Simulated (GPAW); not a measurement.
**C K-edge XANES of zinc-blende (SiC)₁₋ₓ(GeC)ₓ at x = 0**

Aim: the C K edge in zinc-blende (SiC)₁₋ₓ(GeC)ₓ at x = 0, one member of a composition series.

Program: GPAW 26.7.0. Level of theory: X-ray absorption from dipole matrix elements to empty bands, plane-wave PAW LDA. Results are calculated unless marked as measured.

## 1. Starting point

Symmetry: F-43m, No. 216, cubic system. Conventional cell: a = 4.360 Å, b = 4.360 Å, c = 4.360 Å, α = 90.00°, β = 90.00°, γ = 90.00°. Nearest to Si lie 4 C at 1.89 Å. C has 4 Si at 1.89 Å nearest. 16-atom zinc-blende cell, 0 of 8 Si sites taken by Ge at random, lattice constants typed for the ends and interpolated (Vegard). Farther neighbours are not listed.

As a file:

```cif
data_structure
_symmetry_space_group_name_H-M 'F-43m'
_symmetry_Int_Tables_number 216
_cell_length_a 4.3600
_cell_length_b 4.3600
_cell_length_c 4.3600
_cell_angle_alpha 90.000
_cell_angle_beta 90.000
_cell_angle_gamma 90.000
_cell_volume 82.88
loop_
_atom_site_label
_atom_site_type_symbol
_atom_site_symmetry_multiplicity
_atom_site_Wyckoff_symbol
_atom_site_fract_x
_atom_site_fract_y
_atom_site_fract_z
_atom_site_occupancy
Si1 Si 4 a 0.00000 0.00000 0.00000 1
C1 C 4 c 0.25000 0.75000 0.75000 1
```

## 2. The field without a hole

The ground state comes first: it tells whether the system has a gap, which decides how the excited electron is treated.

The input, scf.py:

```python
import numpy as np
from ase import Atoms
from ase.parallel import parprint, paropen
from gpaw import GPAW, PW, FermiDirac, Mixer, MixerDif, setup_paths
from gpaw.test import gen
setup_paths.insert(0, '.')
gen('C', name='nch1s', xcname='LDA', corehole=(1, 0, 0), write_xml=True)
from gpaw.mpi import world
world.barrier()

atoms = Atoms('SiCSiCSiCSiCSiCSiCSiCSiC',
    cell=[[0, 4.36, 4.36],
     [4.36, 0, 4.36],
     [4.36, 4.36, 0]],
    scaled_positions=[[0, 0, 0],
     [0.125, 0.125, 0.125],
     [0, 0, 0.5],
     [0.125, 0.125, 0.625],
     [0, 0.5, 0],
     [0.125, 0.625, 0.125],
     [1, 0.5, 0.5],
     [0.125, 0.625, 0.625],
     [0.5, 0, 0],
     [0.625, 0.125, 0.125],
     [0.5, 1, 0.5],
     [0.625, 0.125, 0.625],
     [0.5, 0.5, 0],
     [0.625, 0.625, 0.125],
     [0.5, 0.5, 0.5],
     [0.625, 0.625, 0.625]],
    pbc=True)
atoms.calc = calc = GPAW(legacy_gpaw=True, mode=PW(500, force_complex_dtype=True), xc='LDA', setups={1: 'nch1s'},
    kpts={'size': (5, 5, 5), 'gamma': True}, occupations=FermiDirac(0.05),
    charge=0, mixer=Mixer(0.1, 5, 50), maxiter=150,
    convergence={'density': 0.0001, 'eigenstates': 1e-6}, txt='scf.txt')
energy = atoms.get_potential_energy() + calc.get_reference_energy()
ef = calc.get_fermi_level()
out = dict(energy=energy, fermi=ef, forces=atoms.get_forces().tolist())
parprint(f'all-electron energy {energy:.4f} eV, Fermi level {ef:.4f} eV')
ev = np.array([[calc.get_eigenvalues(k, s) for k in range(len(calc.get_ibz_k_points()))] for s in range(calc.get_number_of_spins())])
out['homo'], out['lumo'], out['counts'] = ev[ev < ef].max(), ev[ev > ef].min(), sorted(set((ev < ef).sum((0, 2)).tolist()))
out['filled'] = (ev[:, 0] < ef).sum(1).tolist()
import json
with paropen('out.json', 'w') as f:
    json.dump(out, f)
```

On the command line:

```
OMP_NUM_THREADS=1 mpirun -n 4 gpaw python scf.py
```

Numbers of over 12 decimals in the logs are rounded to 6 here.

The log of the run:

```text
Input parameters:
  convergence: {density: 0.0001,
                eigenstates: 1e-06}
  kpts: {gamma: True,
         size: (5, 5, 5)}
  maxiter: 150
  mixer: {backend: pulay,
          beta: 0.1,
          method: separate,
          nmaxold: 5,
          weight: 50}
  mode: {ecut: 500.0,
         force_complex_dtype: True,
         name: pw}
  occupations: {fixmagmom: False,
                name: fermi-dirac,
                width: 0.05}
  setups: {1: nch1s}

Initialize ...

[... PAW data sets ...]

Reference energy: -71020.125776  # eV

Spin-paired calculation

[... convergence settings ...]
Symmetries present (total): 6
  [... symmetry matrices ...]

125 k-points: 5 x 5 x 5 Monkhorst-Pack grid
19 k-points in the irreducible part of the Brillouin zone
       k-points in crystal coordinates                weights
   0:     0.00000000    0.00000000    0.00000000          1/125
   1:     0.20000000    0.00000000   -0.20000000          6/125
   2:     0.20000000    0.00000000    0.00000000          6/125
   3:     0.20000000    0.20000000   -0.20000000          6/125
   4:     0.20000000    0.20000000    0.00000000          6/125
   5:     0.20000000    0.20000000    0.20000000          2/125
   6:     0.40000000   -0.20000000   -0.20000000          6/125
   7:     0.40000000    0.00000000   -0.40000000          6/125
   8:     0.40000000    0.00000000   -0.20000000         12/125
   9:     0.40000000    0.00000000    0.00000000          6/125
          ...
  18:     0.40000000    0.40000000    0.40000000          2/125

Wave functions: Plane wave expansion
  Cutoff energy: 500.000 eV
  Number of coefficients (min, max): 4197, 4279
  Pulay-stress correction: 0.000000 eV/Ang^3 (de/decut=0.000000)
  Using FFTW library
  Wavefunction extrapolation:
    Improved wavefunction reuse through dual PAW basis

Occupation numbers: Fermi-Dirac:
  width: 0.0500  # eV

Eigensolver
   Davidson(niter=2)

Densities:
  Coarse grid: 32*32*32 grid
  Fine grid: 64*64*64 grid
  Total Charge: 0.000000

Density mixing:
  Method: separate
  Backend: pulay
  Linear mixing parameter: 0.1
  old densities: 5
  Width of damping distribution: 1.1
  Damping of long wavelength oscillations: 50

[... Hamiltonian set-up ...]
Number of atoms: 16
Number of atomic orbitals: 64
Number of bands in calculation: 43
Number of valence electrons: 64
Bands to converge: occupied

... initialized

Initializing position-dependent things.

Density initialized from atomic densities
Creating initial wave functions:
  43 bands from LCAO basis set

                      Si
                          Si
                        C
                 C
                  C Si
              Si      C
            C
        Si      C
                 C
          C Si
              Si
       Si

Atomic positions and initial magnetic moments

Positions:
   0 Si     0.000000    0.000000    0.000000    ( 0.0000,  0.0000,  0.0000)
   1 C      1.090000    1.090000    1.090000    ( 0.0000,  0.0000,  0.0000)
   2 Si     2.180000    2.180000    0.000000    ( 0.0000,  0.0000,  0.0000)
   3 C      3.270000    3.270000    1.090000    ( 0.0000,  0.0000,  0.0000)
   4 Si     2.180000    0.000000    2.180000    ( 0.0000,  0.0000,  0.0000)
   5 C      3.270000    1.090000    3.270000    ( 0.0000,  0.0000,  0.0000)
   6 Si     4.360000    6.540000    6.540000    ( 0.0000,  0.0000,  0.0000)
[...]
13 C      3.270000    3.270000    5.450000    ( 0.0000,  0.0000,  0.0000)
  14 Si     4.360000    4.360000    4.360000    ( 0.0000,  0.0000,  0.0000)
  15 C      5.450000    5.450000    5.450000    ( 0.0000,  0.0000,  0.0000)

Unit cell:
           periodic     x           y           z      points  spacing
  1. axis:    yes    0.000000    4.360000    4.360000    32     0.1573
  2. axis:    yes    4.360000    0.000000    4.360000    32     0.1573
  3. axis:    yes    4.360000    4.360000    0.000000    32     0.1573

  Lengths:   6.165971   6.165971   6.165971
  Angles:   60.000000  60.000000  60.000000

Effective grid spacing dv^(1/3) = 0.1717

iter:   1  -146.748918
iter:   2  -140.819667   -1.42  -0.56
iter:   3  -132.814350   -0.47  -0.66
iter:   4  -132.697155   -2.31  -1.16
iter:   5  -132.746008   -2.12  -1.41
iter:   6  -132.946839   -1.78  -1.73
iter:   7  -132.699491   -2.34  -1.50
iter:   8  -132.680231   -2.73  -2.02
iter:   9  -132.682363c  -3.97  -2.84
iter:  10  -132.679900c  -3.64  -2.52
iter:  11  -132.679390c  -5.15  -2.90
iter:  12  -132.679349c  -5.40  -3.37
iter:  13  -132.679347c  -7.53c -3.89
iter:  14  -132.679344c  -6.90c -3.96
iter:  15  -132.679344c  -8.59c -4.63c

Converged after 15 iterations.

Dipole moment: (-10.684296, -10.684296, -10.684296) |e|*Ang

Energy contributions relative to reference atoms: (reference = -71020.125776)

Kinetic:       +129.888750
Potential:     -109.348733
External:        +0.000000
XC:            -153.021955
Entropy (-ST):   -0.000000
Local:           -0.197404
SIC:             +0.000000
--------------------------
Free energy:   -132.679344
Extrapolated:  -132.679344

Showing only first 2 kpts
 Kpt  Band  Eigenvalues  Occupancy
  0    30      7.99849    2.00000
  0    31      7.99852    2.00000
  0    32      9.31298    0.00001
  0    33      9.31299    0.00001

  1    30      6.99469    2.00000
  1    31      7.91760    2.00000
  1    32     10.64358    0.00000
  1    33     10.87731    0.00000

Fermi level: 8.67508

Gap: 1.314 eV
Transition (v -> c):
  (s=0, k=0, n=31, [0.00, 0.00, 0.00]) -> (s=0, k=0, n=32, [0.00, 0.00, 0.00])
No difference between direct/indirect transitions

Forces in eV/Ang:
  0 Si    0.00003    0.00003    0.00003
  1 C    -0.00005   -0.00005   -0.00005
  2 Si   -0.00002   -0.00002    0.00003
  3 C     0.00007    0.00007   -0.00005
  4 Si   -0.00002    0.00003   -0.00002
  5 C     0.00007   -0.00005    0.00007
  6 Si    0.00003   -0.00002   -0.00002
[...]
13 C     0.00007    0.00007   -0.00005
 14 Si    0.00003    0.00003    0.00003
 15 C    -0.00005   -0.00005   -0.00005
Scalar-relativistic atomic LDA calculation for C (Carbon, Z=6)
Core hole in 1s state (1s occupation: 2.0)
300 radial gridpoints.
|------------------------------------------------|
|------------------------------------------------|
[... the atom generator's iteration count ...]

Energy contributions:
-------------------------
Kinetic:      +37.233774
XC:            -4.729621
Potential:    -69.944456
-------------------------
Total:        -37.440303

state      eigenvalue         ekin         rmax
-----------------------------------------------
1s^2.0 :    -9.951671    15.733548        0.175
2s^2.0 :    -0.501207     1.649369        1.216
2p^2.0 :    -0.198967     1.233970        1.191
-----------------------------------------------
(units: Bohr and Hartree)

Generating PAW setup
Kinetic energy of the core from tauc = 31.481335
Cutoffs:
rc(s)=1.200
rc(p)=1.200
rc(d)=1.200
rc(vbar)=1.080
rc(comp)=1.200
rc(nct)=1.200

Kinetic energy of the core states: 31.467096
Charge: 0.0
Core electrons: 2.0
Valence electrons: 4.0
Pseudo-core charge: 0.032813
Shape function alpha=6.944
Pseudo-electron charge 4.032078
state    eigenvalue         norm
--------------------------------
2s(2) :    -0.501207     1.045313
*s    :     0.498793
2p(2) :    -0.198967     0.954320
*p    :     0.801033
*d    :     0.000000
--------------------------------

Diagonalizing with gridspacing h=0.050

state   all-electron     PAW
-------------------------------
2s:      -0.501207    -0.501829
2p:      -0.198967    -0.199729
*d:                    0.045938
*f:                    0.074849
-------------------------------
all-electron energy -71152.8051 eV, Fermi level 8.6751 eV
```

It took 23 s on 4 MPI ranks of Intel Xeon at 2.60GHz (Ice Lake), shared host; peak memory 0.27 GiB.

The mesh shows a gap of 1.31 eV. The excited electron is kept all the same, so that all members of the series, with or without a gap, are treated alike.

## 3. Reference energy of the cell

The photon energy needs a difference of total energies, so the cell and mesh of the coming hole run are first run without a hole.

scf.py, as its differences from that of step 2:

```diff
@@ -20,3 +20,3 @@
      [0.125, 0.625, 0.125],
-     [1, 0.5, 0.5],
+     [0, 0.5, 0.5],
      [0.125, 0.625, 0.625],
@@ -24,3 +24,3 @@
      [0.625, 0.125, 0.125],
-     [0.5, 1, 0.5],
+     [0.5, 0, 0.5],
      [0.625, 0.125, 0.625],
@@ -32,3 +32,3 @@
 atoms.calc = calc = GPAW(legacy_gpaw=True, mode=PW(500, force_complex_dtype=True), xc='LDA', setups={1: 'nch1s'},
-    kpts={'size': (5, 5, 5), 'gamma': True}, occupations=FermiDirac(0.05),
+    kpts={'size': (3, 3, 3), 'gamma': True}, occupations=FermiDirac(0.02),
     charge=0, mixer=Mixer(0.1, 5, 50), maxiter=150,
```

The log of the run:

```text
Input parameters:
  convergence: {density: 0.0001,
                eigenstates: 1e-06}
  kpts: {gamma: True,
         size: (3, 3, 3)}
  maxiter: 150
  mixer: {backend: pulay,
          beta: 0.1,
          method: separate,
          nmaxold: 5,
          weight: 50}
  mode: {ecut: 500.0,
         force_complex_dtype: True,
         name: pw}
  occupations: {fixmagmom: False,
                name: fermi-dirac,
[...]
--------------------------------
2s(2) :    -0.501207     1.045313
*s    :     0.498793
2p(2) :    -0.198967     0.954320
*p    :     0.801033
*d    :     0.000000
--------------------------------

Diagonalizing with gridspacing h=0.050

state   all-electron     PAW
-------------------------------
2s:      -0.501207    -0.501829
2p:      -0.198967    -0.199729
*d:                    0.045938
*f:                    0.074849
-------------------------------
all-electron energy -71152.7173 eV, Fermi level 8.7686 eV
[key lines of the parts left out:]
Converged after 13 iterations.
Dipole moment: (-10.663516, -10.663516, -10.663516) |e|*Ang
Free energy:   -132.591506
Fermi level: 8.76864
```

Run time: 11 s. Hardware: 4 MPI ranks; peak memory 0.23 GiB; 42 s of CPU time.

Reference energy: -71152.717 eV with the cores included.

[end of part 1 of 2]

[Banner, clock and machine lines of the logs are left out without a mark of their own.]

[Logs are printed without paths, hosts, clocks, repeated set-up lines and the standing remarks that a program may print on its own settings, such as how far it seeks lower states.]

[Hosts, paths, dates, database ids (printed as entryN), source tags and the programs' standing remarks are cut or masked in the printed files.]

[Lists of maxima count a maximum above −3 eV only where it reaches 4 % of the highest in the window and stands out from its surroundings by 2 % of it (1.5 % where it reaches 55 %); shoulders and weaker maxima are passed over, and of the rest the first, up to two pre-edge ones and the few strongest are named.]
